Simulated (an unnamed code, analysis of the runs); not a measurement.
# linear Sb chain: one bond drawn out, part 2 of 2

Aim: how does the conductance of a linear Sb chain fall as one bond is opened?

unnamed code; DFT LDA, plane waves, PAW; relaxation of a chain's period (the session's first sound run).

So far, conductance of the junction (G₀): step 4 (transmission, stretch of the bond -0.2 Å) 2.94; step 5 (stretch of the bond 0.3 Å) 2.81; step 7 (stretch of the bond 0.7 Å) 2.02; step 8 (stretch of the bond 1.2 Å) 0.940; step 9 (stretch of the bond 1.8 Å) 0.291.

## 11. The open system, stretch of the bond 2.5 Å

This step: DFT LDA, plane waves, PAW; transmission of a junction in a chain (unnamed code).

The bond is now opened by 2.5 Å, the other bonds kept.

The cell differs from the one that the last finished run ended in (c 33.650 → 34.350 Å).

Contents of input.yaml:

```yaml
crystal:
  lattice:
    - [7.5, 0.0, 0.0]
    - [0.0, 7.5, 0.0]
    - [0.0, 0.0, 34.3502781646]
  atoms:
    - { symbol: Sb, position: [0.5, 0.5, 0.0] }
    - { symbol: Sb, position: [0.5, 0.5, 0.077268365] }
    - { symbol: Sb, position: [0.5, 0.5, 0.154536731] }
    - { symbol: Sb, position: [0.5, 0.5, 0.231805096] }
    - { symbol: Sb, position: [0.5, 0.5, 0.309073462] }
    - { symbol: Sb, position: [0.5, 0.5, 0.386341827] }
    - { symbol: Sb, position: [0.5, 0.5, 0.536389807] }
    - { symbol: Sb, position: [0.5, 0.5, 0.613658173] }
    - { symbol: Sb, position: [0.5, 0.5, 0.690926538] }
    - { symbol: Sb, position: [0.5, 0.5, 0.768194904] }
    - { symbol: Sb, position: [0.5, 0.5, 0.845463269] }
    - { symbol: Sb, position: [0.5, 0.5, 0.922731635] }
kpoints:
  mp_grid: { grid: [1, 1, 4] }
scf:
  occupations: { method: fermi_dirac, width: 0.05 }
hamiltonian:
  xc: lda
output:
  transmission:
    e_range: [-2, 2]
    de: 0.035
    kmesh: [1, 1]
    reduced_basis: true
    leads: [[11, 0]]
  dos: { projected: true, e_range: [-4, 3] }
  write_potential: true
  write_density: true
  volumetric_format: npy
```

Run with:

```bash
> dft run input.yaml --threads 4 --pin off --max-ram 8192MiB --backend cpu --events-out ev --progress --plain --runs-dir out
```

The job ended after 43 s (4 threads of Intel Xeon Platinum 8375C at 2.90GHz (Ice Lake), shared host; peak memory 3.2 GiB).

The transmission, one spin by energy, zero at the Fermi level:

```tsv
energy (eV)	transmission, one spin
-2.000	0.0137
-1.895	0.0146
-1.790	0.0158
-1.685	0.0173
-1.615	0.0183
-1.510	0.0198
-1.405	0.0216
-1.300	0.0237
-1.195	0.0258
-1.090	0.0276
-0.985	0.0292
-0.915	0.0303
-0.810	0.0321
-0.705	0.0342
-0.600	0.0367
-0.495	0.0398
-0.390	0.0438
-0.285	0.0487
-0.215	0.0526
-0.110	0.0584
-0.005	0.0633
0.100	0.0661
0.205	0.0671
0.310	0.0676
0.415	0.0683
0.485	0.0691
0.590	0.0709
0.695	0.0737
0.800	0.0771
0.905	0.0813
1.010	0.0859
1.115	0.0907
1.185	0.0938
1.290	0.0983
1.395	0.102
1.500	0.106
1.605	0.111
1.710	0.115
1.815	0.121
1.885	0.125
```

The conductance is 0.0632 G₀, with 3 channels a spin open in the lead. The conductance is 0.22 times that of the last run that gave one. The lead's Hamiltonian steps by 106.1 meV, which the program calls too much for a lead. The largest term of the program's error estimate is 12 %.

## 12. Transmission between the leads, stretch of the bond 3.3 Å

The bond is now opened by 3.3 Å, the other bonds kept.

The cell differs from the one that the last finished run ended in (c 34.350 → 35.150 Å).

input.yaml, the sections that differ from step 11:

```yaml
crystal:
  lattice:
    - [7.5, 0.0, 0.0]
    - [0.0, 7.5, 0.0]
    - [0.0, 0.0, 35.1502781646]
  atoms:
    - { symbol: Sb, position: [0.5, 0.5, 0.0] }
    - { symbol: Sb, position: [0.5, 0.5, 0.075509782] }
    - { symbol: Sb, position: [0.5, 0.5, 0.151019564] }
    - { symbol: Sb, position: [0.5, 0.5, 0.226529346] }
    - { symbol: Sb, position: [0.5, 0.5, 0.302039129] }
    - { symbol: Sb, position: [0.5, 0.5, 0.377548911] }
    - { symbol: Sb, position: [0.5, 0.5, 0.546941307] }
    - { symbol: Sb, position: [0.5, 0.5, 0.622451089] }
    - { symbol: Sb, position: [0.5, 0.5, 0.697960871] }
    - { symbol: Sb, position: [0.5, 0.5, 0.773470654] }
    - { symbol: Sb, position: [0.5, 0.5, 0.848980436] }
    - { symbol: Sb, position: [0.5, 0.5, 0.924490218] }
# kpoints, scf, hamiltonian, output: as in step 11
```

The job ended after 43 s (4 threads; peak memory 3.2 GiB; 2.5 min of CPU time).

The transmission, one spin by energy, zero at the Fermi level:

```tsv
energy (eV)	transmission, one spin
-2.00	0.00164
-1.90	0.00178
-1.79	0.00197
-1.69	0.00217
-1.58	0.00239
-1.48	0.00264
-1.37	0.00292
-1.23	0.00335
-1.12	0.00366
-1.02	0.00397
-0.92	0.00430
-0.81	0.00465
-0.70	0.00506
-0.60	0.00553
-0.49	0.00608
-0.39	0.00674
-0.28	0.00754
-0.18	0.00847
-0.07	0.00941
-0.01	0.00996
0.07	0.0104
0.17	0.0109
0.28	0.0114
0.38	0.0119
0.48	0.0125
0.59	0.0132
0.69	0.0141
0.80	0.0152
0.91	0.0165
1.01	0.0179
1.11	0.0194
1.22	0.0211
1.36	0.0234
1.47	0.0254
1.57	0.0275
1.68	0.0300
1.78	0.0328
1.89	0.0360
1.99	0.0396
```

The conductance is 0.00998 G₀, with 3 channels a spin open in the lead. The conductance is 0.16 times that of the last run that gave one. The lead's Hamiltonian steps by 108.2 meV, which the program calls too much for a lead. The largest term of the program's error estimate is 15 %.

## 13. Transmission between the leads, stretch of the bond 4.2 Å

The bond is now opened by 4.2 Å, the other bonds kept.

The cell differs from the one that the last finished run ended in (c 35.150 → 36.050 Å).

input.yaml, the sections that differ from step 12:

```yaml
crystal:
  lattice:
    - [7.5, 0.0, 0.0]
    - [0.0, 7.5, 0.0]
    - [0.0, 0.0, 36.0502781646]
  atoms:
    - { symbol: Sb, position: [0.5, 0.5, 0.0] }
    - { symbol: Sb, position: [0.5, 0.5, 0.07362467] }
    - { symbol: Sb, position: [0.5, 0.5, 0.147249341] }
    - { symbol: Sb, position: [0.5, 0.5, 0.220874011] }
    - { symbol: Sb, position: [0.5, 0.5, 0.294498682] }
    - { symbol: Sb, position: [0.5, 0.5, 0.368123352] }
    - { symbol: Sb, position: [0.5, 0.5, 0.558251978] }
    - { symbol: Sb, position: [0.5, 0.5, 0.631876648] }
    - { symbol: Sb, position: [0.5, 0.5, 0.705501318] }
    - { symbol: Sb, position: [0.5, 0.5, 0.779125989] }
    - { symbol: Sb, position: [0.5, 0.5, 0.852750659] }
    - { symbol: Sb, position: [0.5, 0.5, 0.92637533] }
# kpoints, scf, hamiltonian, output: as in step 12
```

Wall time 43 s (4 threads); peak memory 3.3 GiB.

Table of transmission, one spin by energy, zero at the Fermi level:

energy (eV), transmission, one spin and a bar:
```
    -2.00    0.00014 
    -1.90    0.00016 
    -1.79    0.00018 
    -1.69    0.00020 
    -1.58    0.00022 
    -1.48    0.00025 
    -1.37    0.00028 
    -1.23    0.00033 #
    -1.12    0.00036 #
    -1.02    0.00040 #
    -0.92    0.00045 #
    -0.81    0.00050 #
    -0.70    0.00055 #
    -0.60    0.00061 ##
    -0.49    0.00069 ##
    -0.39    0.00077 ##
    -0.28    0.00087 ##
    -0.18    0.00099 ###
    -0.07    0.00111 ###
    -0.01    0.00119 ####
     0.07    0.00127 ####
     0.17    0.00137 ####
     0.28    0.00147 ####
     0.38    0.00159 #####
     0.48    0.00173 #####
     0.59    0.00189 ######
     0.69    0.00208 ######
     0.80    0.00230 #######
     0.91    0.00256 ########
     1.01    0.00286 #########
     1.11    0.00320 ##########
     1.22    0.00359 ############
     1.36    0.00419 ##############
     1.47    0.00471 ###############
     1.57    0.00533 #################
     1.68    0.00604 ####################
     1.78    0.00690 #######################
     1.89    0.00791 ##########################
     1.99    0.00910 ##############################
```

The conductance is 0.00120 G₀, with 3 channels a spin open in the lead. The conductance is 0.12 times that of the last run that gave one. The lead's Hamiltonian steps by 108.7 meV, which the program calls too much for a lead. The largest term of the program's error estimate is 20 %.

## 14. Comparing the runs

Times are for 4 threads of Intel Xeon Platinum 8375C at 2.90GHz (Ice Lake), shared host. Results by setting:

```tsv
no.	stretch of the bond (Å)	conductance at 300 K (G₀)	time	memory (GiB)
1	-0.2	2.937	41 s	2.9
2	0.3	2.813	48 s	3.0
3	0.7	2.022	48 s	3.0
4	1.2	0.9402	44 s	3.1
5	1.8	0.2909	45 s	3.1
6	2.5	0.06324	43 s	3.2
7	3.3	0.009976	43 s	3.2
8	4.2	0.001195	43 s	3.3
```

The runs together. Transmission against energy, zero at the Fermi level:

```tsv
energy (eV)	-0.2	0.3	1.2	1.8	3.3	4.2
-2.0000	0.975	0.932	0.292	0.0785	0.00164	1.4e-4
-1.7550	1.87	1.40	0.323	0.0899	0.00203	1.8e-4
-1.5100	2.52	2.01	0.382	0.106	0.00255	2.4e-4
-1.2650	2.70	2.32	0.456	0.128	0.00324	3.1e-4
-0.9850	2.75	2.42	0.510	0.147	0.00408	4.2e-4
-0.7400	2.80	2.48	0.532	0.160	0.00492	5.3e-4
-0.4950	2.87	2.62	0.605	0.184	0.00608	6.9e-4
-0.2500	2.92	2.76	0.769	0.234	0.00784	9.1e-4
-0.0050	2.94	2.81	0.942	0.291	0.00996	0.00119
0.1000	2.94	2.81	0.963	0.301	0.0106	0.00130
0.2400	2.93	2.80	0.940	0.297	0.0112	0.00144
0.4850	2.91	2.75	0.862	0.283	0.0125	0.00173
0.7650	2.89	2.72	0.834	0.289	0.0148	0.00222
1.0100	2.89	2.72	0.859	0.310	0.0179	0.00286
1.2550	2.89	2.72	0.878	0.329	0.0216	0.00373
1.5000	2.88	2.68	0.844	0.333	0.0260	0.00491
1.7450	2.84	2.60	0.776	0.330	0.0318	0.00660
```

## 15. Fit

This step: exponential fit of the tunnelling conductance (analysis of the runs above).

A straight line through the logarithm tests for exponential decay.

Conductance of the junction against stretch of one bond:

```tsv
stretch of one bond (Å)	conductance of the junction (G₀)
1.800	0.291
2.500	0.0632
3.300	0.00998
4.200	0.00120
```

Least-squares line through the logarithm of the conductance of the junction (ln values against stretch of one bond). The fit:

```tsv
slope	intercept	r.m.s. residual	points
-2.294	2.933	0.03474	4
```

By hand, from the two widest gaps: β = ln(0.00998 / 0.00120) / 0.9 Å = 2.36 per Å. With G ∝ exp(−2κd), κ = 1.179 Å⁻¹, and a flat barrier of ħ²κ²/2m = 3.81 eV·Å² × κ² = 5.29 eV would give it.

## 16. A repeat with changed settings: output.transmission.reduced_basis = false

This step: DFT LDA, plane waves, PAW; transmission of a junction in a chain; changed: output.transmission.reduced_basis = false (unnamed code).

The atoms of the transmission run (1.2 Å) are kept and the input is varied, to see whether the result depends on it.

Contents of input.yaml:

```yaml
crystal:
  lattice:
    - [7.5, 0.0, 0.0]
    - [0.0, 7.5, 0.0]
    - [0.0, 0.0, 33.0502781646]
  atoms:
    - { symbol: Sb, position: [0.5, 0.5, 0.0] }
    - { symbol: Sb, position: [0.5, 0.5, 0.08030764] }
    - { symbol: Sb, position: [0.5, 0.5, 0.16061528] }
    - { symbol: Sb, position: [0.5, 0.5, 0.240922921] }
    - { symbol: Sb, position: [0.5, 0.5, 0.321230561] }
    - { symbol: Sb, position: [0.5, 0.5, 0.401538201] }
    - { symbol: Sb, position: [0.5, 0.5, 0.518154159] }
    - { symbol: Sb, position: [0.5, 0.5, 0.598461799] }
    - { symbol: Sb, position: [0.5, 0.5, 0.678769439] }
    - { symbol: Sb, position: [0.5, 0.5, 0.759077079] }
    - { symbol: Sb, position: [0.5, 0.5, 0.83938472] }
    - { symbol: Sb, position: [0.5, 0.5, 0.91969236] }
kpoints:
  mp_grid: { grid: [1, 1, 4] }
scf:
  occupations: { method: fermi_dirac, width: 0.05 }
hamiltonian:
  xc: lda
output:
  transmission:
    e_range: [-2, 2]
    de: 0.035
    kmesh: [1, 1]
    reduced_basis: false
    leads: [[11, 0]]
  dos: { projected: true, e_range: [-4, 3] }
  write_potential: true
  write_density: true
  volumetric_format: npy
```

It took 3.8 min on 4 threads; peak memory 3.8 GiB.

This step gave:

- energy at zero smearing: -76011.2258 eV
- transmission at the energy nearest the Fermi level, one spin: 0.9422
- step of the lead's Hamiltonian: 83.1 meV
- conductance of the junction: 0.9402 G₀

Table of transmission, one spin by energy, zero at the Fermi level:

```tsv
energy (eV)	transmission, one spin
-2.00	0.292
-1.90	0.300
-1.79	0.314
-1.69	0.342
-1.58	0.366
-1.48	0.390
-1.37	0.421
-1.23	0.467
-1.12	0.494
-1.02	0.507
-0.92	0.515
-0.81	0.523
-0.70	0.538
-0.60	0.564
-0.49	0.605
-0.39	0.664
-0.28	0.741
-0.18	0.828
-0.07	0.906
-0.01	0.942
0.07	0.961
0.10	0.963
0.17	0.957
0.28	0.929
0.38	0.893
0.48	0.862
0.59	0.842
0.69	0.833
0.80	0.836
0.91	0.845
1.01	0.859
1.11	0.872
1.22	0.878
1.36	0.870
1.47	0.852
1.57	0.826
1.68	0.797
1.78	0.766
1.89	0.736
1.99	0.700
```

It took 3.8 min against 44 s for the run it varies, and the conductance is 0.940 G₀ against 0.940 G₀.

The transmission at the energy nearest the Fermi level, one spin, channels at the energy nearest the Fermi level, one spin, step of the lead's Hamiltonian and conductance of the lead as this run defines it stay within 0.2 % plus 0.001 of the run it varies.

## 17. The same system on other settings: scf.mixing.preconditioner = "none" and accuracy = "high"

This step: DFT LDA, plane waves, PAW; transmission of a junction in a chain; changed: scf.mixing.preconditioner = "none", accuracy = "high" (unnamed code).

Changes to input.yaml since step 16:

```diff
@@ -22,2 +22,3 @@
   occupations: { method: fermi_dirac, width: 0.05 }
+  mixing: { preconditioner: none }
 hamiltonian:
@@ -29,3 +30,3 @@
     kmesh: [1, 1]
-    reduced_basis: false
+    reduced_basis: true
     leads: [[11, 0]]
@@ -35 +36,2 @@
   volumetric_format: npy
+accuracy: high
```

Run time: 40 s. Hardware: 4 threads; peak memory 3.1 GiB; 2.4 min of CPU time.

The transmission, one spin by energy, zero at the Fermi level:

energy (eV), transmission, one spin and a bar from the least value:
```
   -2.000      0.292 
   -1.895      0.300 
   -1.790      0.314 #
   -1.685      0.342 ##
   -1.615      0.359 ###
   -1.510      0.382 ####
   -1.405      0.410 #####
   -1.300      0.445 #######
   -1.195      0.477 ########
   -1.090      0.500 #########
   -0.985      0.510 ##########
   -0.915      0.515 ##########
   -0.810      0.523 ##########
   -0.705      0.538 ###########
   -0.600      0.564 ############
   -0.495      0.605 ##############
   -0.390      0.664 #################
   -0.285      0.741 ####################
   -0.215      0.799 #######################
   -0.110      0.883 ##########################
   -0.005      0.942 #############################
    0.100      0.963 ##############################
    0.205      0.949 #############################
    0.310      0.917 ############################
    0.415      0.882 ##########################
    0.485      0.862 #########################
    0.590      0.842 #########################
    0.695      0.833 ########################
    0.800      0.836 ########################
    0.905      0.845 #########################
    1.010      0.859 #########################
    1.115      0.872 ##########################
    1.185      0.877 ##########################
    1.290      0.876 ##########################
    1.395      0.865 ##########################
    1.500      0.844 #########################
    1.605      0.817 #######################
    1.710      0.787 ######################
    1.815      0.756 #####################
    1.885      0.736 ####################
```

It took 40 s against 44 s for the run it varies, and the conductance is 0.940 G₀ against 0.940 G₀.

The transmission at the energy nearest the Fermi level, one spin, channels at the energy nearest the Fermi level, one spin, step of the lead's Hamiltonian and conductance of the lead as this run defines it stay within 0.2 % plus 0.001 of the run it varies.

## 18. What came out

```
conductance, bond stretched by -0.2 Å      : 2.94 G₀
conductance, bond stretched by 0.3 Å       : 2.81 G₀
conductance, bond stretched by 0.7 Å       : 2.02 G₀
conductance, bond stretched by 1.2 Å       : 0.940 G₀
conductance, bond stretched by 1.8 Å       : 0.291 G₀
conductance, bond stretched by 2.5 Å       : 0.0632 G₀
conductance, bond stretched by 3.3 Å       : 0.00998 G₀
conductance, bond stretched by 4.2 Å       : 0.00120 G₀
mean slope of −ln G over the 4 widest gaps : 2.29 per Å, one decade in 1.00 Å
```

In words: The conductance falls from 2.94 G₀ to 0.00120 G₀ as the bond goes from -0.2 to 4.2 Å of stretch. If the last points tunnel through a flat barrier, the slope of 2.29 per Å, fitted over the 4 widest gaps, answers to an apparent barrier of 5.0 eV; this is no work function, since the chain's confinement and orbital character enter. The other bonds were kept at the relaxed length, so the jump to contact of a real chain is absent. Transport is coherent and elastic here: the atoms are frozen, so scattering by vibrations plays no part. Spin-orbit coupling is left out, which matters for the bands of heavy atoms. In 9 runs the program finds the step of the lead's Hamiltonian too large, so longer leads may change the transmission. One term of the program's error estimate for a conductance, of a junction or of the perfect wire, reaches 20 % in this session. The lead's cell of one atom keeps the chain straight and evenly spaced; a zigzag or dimerised form may lie lower.

[Logs are printed without paths, hosts, clocks, repeated set-up lines and the standing remarks that a program may print on its own settings, such as how far it seeks lower states.]

[Hosts, paths, dates, database ids (printed as entryN), source tags and the programs' standing remarks are cut or masked in the printed files.]
